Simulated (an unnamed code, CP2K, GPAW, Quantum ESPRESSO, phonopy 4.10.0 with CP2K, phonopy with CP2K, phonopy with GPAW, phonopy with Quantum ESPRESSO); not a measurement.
# CdH2 (Fm-3m): zone-centre modes from displaced atoms, part 3 of 3

Aim: the zone-centre modes of CdH2 (Fm-3m) from the forces on displaced atoms, in more than one program.

Quantum ESPRESSO 7.5; DFT PBE, scalar-relativistic, plane waves, JTH PAW pseudopotentials (first level; the others are named where they enter).

So far, highest optical zone-centre mode (no LO-TO term) (cm⁻¹): step 5 (force constants by phonopy, Quantum ESPRESSO PBE (own cell)) 631; step 7 (from forces to phonons, GPAW PBE) 617; step 10 (from forces to phonons, GPAW PBE szp(dzp)) 546.

The structure was built from a prototype and need not be the compound's stable phase.

### Step 13. Force constants by phonopy, CP2K PBE DZVP-MOLOPT-SR-GTH

Level of this step: DFT PBE, Gaussian and plane waves, DZVP-MOLOPT-SR-GTH basis, GTH pseudopotentials (phonopy 4.10.0 with CP2K).

phonons.py

```python
import numpy as np
import phonopy

ph = phonopy.load('phonopy_disp.yaml', produce_fc=False, is_nac=False)
f = np.load('forces.npy')
ph.forces = f - f.mean(axis=1, keepdims=True)
ph.produce_force_constants()
ph.symmetrize_force_constants()
ph.run_qpoints([[0, 0, 0]])
print('THz', np.round(ph.qpoints.frequencies[0], 3))
ph.set_irreps([0, 0, 0], degeneracy_tolerance=0.05)
ph.show_irreps()
```

Started as:

```bash
$ python phonons.py
```

The log of the run:

```text
THz [-11.211 -11.211 -11.211  -0.      0.      0.     19.65   19.65   19.65 ]

-------------------------------
  Irreducible representations
-------------------------------
q-point: [0. 0. 0.]
Point group: m-3m
Point group at q-point: m-3m

Original rotation matrices:

     1         2         3         4         5         6
 --------  --------  --------  --------  --------  --------
  1  0  0  -1  0  0   1  1  1  -1 -1 -1   0  1  0   0 -1  0
  0  1  0   0 -1  0   0  0 -1   0  0  1   1  0  0  -1  0  0
  0  0  1   0  0 -1  -1  0  0   1  0  0  -1 -1 -1   1  1  1

     7         8         9        10        11        12
 --------  --------  --------  --------  --------  --------
[...]
13        14        15        16        17        18
 --------  --------  --------  --------  --------  --------
[...]
37        38        39        40        41        42
[...]
43        44        45        46        47        48
[...]
Transformation matrix:

-0.500  0.000 -0.500
 0.000  0.500  0.500
 0.500  0.500  0.000

[...]
C4        S4       C4^2       sgh       C2        sgd
[...]
C4^2       sgh       C2        sgd       C3        S6
[...]
C2        sgd       C3        S6        C4        S4
[...]
C3        S6        C2        sgd       C3        S6
[...]
C4        S4        C3        S6        C4        S4
[...]
C3        S6        C2        sgd       C3        S6
 --------  --------  --------  --------  --------  --------
[...]
C2        sgd       C3        S6        C4        S4
 --------  --------  --------  --------  --------  --------
[...]
0  0 -1   0  0  1   0  0 -1   0  0  1   0  0 -1   0  0  1
  0 -1  0   0  1  0  -1  0  0   1  0  0   0  1  0   0 -1  0

Character table:

  1 ( -11.211): T1u
    ( 3,   0.0) ( 3, 180.0) ( 1,   0.0) ( 1, 180.0) ( 1, 180.0) ( 1,   0.0)
    ( 1,   0.0) ( 1, 180.0) ( 1, 180.0) ( 1,   0.0) ( 1, 180.0) ( 1,   0.0)
    ( 1, 180.0) ( 1,   0.0) ( 1, 180.0) ( 1,   0.0) ( 0,   0.0) ( 0,   0.0)
[...]
4 (  -0.000): T1u
[...]
7 (  19.650): T2g
[...]
( 0,   0.0) ( 0,   0.0) ( 1,   0.0) ( 1,   0.0) ( 0,   0.0) ( 0,   0.0)
    ( 1,   0.0) ( 1,   0.0) ( 0,   0.0) ( 0,   0.0) ( 1, 180.0) ( 1, 180.0)
```

Numbers from this step:

```yaml
highest_optical_zone_centre_mode_no_lo_to_term: 655.5 cm⁻¹
lowest_optical_zone_centre_mode: -374.0 cm⁻¹
```

No LO-TO term; unit eigenvectors of the mass-weighted matrix. Modes at Γ, with each element's share of the kinetic energy (negative means imaginary):

```csv
mode,frequency (cm⁻¹),symmetry,Cd %,H %
1,-374.0,T1u,2,98
2,-374.0,T1u,2,98
3,-374.0,T1u,2,98
4,0.0,T1u,98,2
5,0.0,T1u,98,2
6,0.0,T1u,98,2
7,655.5,T2g,0,100
8,655.5,T2g,0,100
9,655.5,T2g,0,100
```

The highest optical mode goes from 631 cm⁻¹ in the first level to 655 cm⁻¹ in the same cell.

### Step 14. Side by side: Quantum ESPRESSO PBE JTH PAW 40 (own cell) and CP2K PBE DZVP-MOLOPT-SR-GTH 800

Worked out from the results:

```yaml
root_mean_square_difference: 65.09 cm⁻¹
largest_difference: 88.7 cm⁻¹
```

Optical modes, paired by symmetry label. Frequencies side by side, by row:

```
q (reciprocal lattice)  mode  Quantum ESPRESSO PBE JTH PAW 40 (own cell) (cm⁻¹)  CP2K PBE DZVP-MOLOPT-SR-GTH 800 (cm⁻¹)
                 0 0 0     1                                             -285.3                                    -374
                 0 0 0     2                                             -285.3                                    -374
                 0 0 0     3                                             -285.3                                    -374
                 0 0 0     7                                              630.8                                   655.5
                 0 0 0     8                                              630.8                                   655.5
                 0 0 0     9                                              630.8                                   655.5
```

The largest difference on the solved modes is 88.7 cm⁻¹, 14 % of the first level's highest frequency, on a mode that goes from 285i to 374i cm⁻¹.

### Step 15. All levels side by side

Results are set side by side.

Optical modes at the zone centre, no LO-TO term. Levels:

```csv
level,volume (Å³/atom),highest (cm⁻¹),median (cm⁻¹),lowest optical (cm⁻¹),imaginary modes
Quantum ESPRESSO PBE JTH PAW 40 (own cell),11.04,630.8,172.8,-285.3,3
GPAW PBE 650,11.04,617.2,153.4,-310.5,3
GPAW PBE szp(dzp),11.04,546.3,95.9,-354.5,3
CP2K PBE DZVP-MOLOPT-SR-GTH 800,11.04,655.5,140.7,-374,3
```

The highest mode spans 546.3 to 655.5 cm⁻¹ over the rows.

### Step 16. Outcome

| Quantity | Value |
| --- | --- |
| space group after relaxation | Fm-3m |
| highest and lowest optical mode, Quantum ESPRESSO PBE JTH PAW 40 (own cell) | 631 and -285 cm⁻¹ |
| highest and lowest optical mode, GPAW PBE 650 | 617 and -310 cm⁻¹ |
| highest and lowest optical mode, GPAW PBE szp(dzp) | 546 and -354 cm⁻¹ |
| highest and lowest optical mode, CP2K PBE DZVP-MOLOPT-SR-GTH 800 | 656 and -374 cm⁻¹ |
| highest optical zone-centre mode (no LO-TO term) (first level) | 630.8 cm⁻¹ |

With Quantum ESPRESSO PBE the optical modes of CdH2 at the zone centre run from 285i to 631 cm⁻¹, so the structure is a saddle point at this level. In the first level's cell, GPAW PBE 650 misses Quantum ESPRESSO PBE JTH PAW 40 by 3.2 %, and GPAW PBE szp(dzp), the farthest, misses it by 12 % of its highest frequency (root mean square). Of the further levels GPAW PBE 650 and CP2K PBE DZVP-MOLOPT-SR-GTH 800 stand closest, 8.3 % apart by the same measure. Imaginary modes count as negative numbers here; near zero a small change of the force constants moves a frequency far, so these shares overstate differences in soft modes and another measure could rank the levels otherwise. The forces of GPAW PBE szp(dzp) don't sum to zero, a ripple of the grid, which takes part in the differences above. Every level has imaginary modes at the zone centre, so this structure is a saddle point. These are harmonic frequencies at zero temperature: anharmonic shifts and linewidths and thermal expansion are left out. In a metal the frequencies hang on the k mesh and the smearing, most of all near Kohn anomalies. The structure is a hypothetical one, built on a prototype. The electrons are smeared by 0.0999611 and 0.1 eV in the forces, which acts like an electron temperature; in a metal or semimetal, modes can move by several per cent with it and with the k mesh.

Wall times in the study that this comes from, which may hold more runs than are used here (PBE, CdH2, 3 atoms), on shared hosts:

| program | run | k-mesh | cutoff | basis | supercell | hardware | wall time |
| --- | --- | --- | --- | --- | --- | --- | --- |
| unnamed code | SCF | 6×6×6 | 420 eV | – | – | 4 threads of Arm Neoverse V1 | 1.6 s |

[Host names and launcher messages were left out of these logs when they were recorded.]

[Logs are printed without paths, hosts, clocks, repeated set-up lines and the standing remarks that a program may print on its own settings, such as how far it seeks lower states.]

[Hosts, paths, dates, database ids (printed as entryN), source tags and the programs' standing remarks are cut or masked in the printed files.]
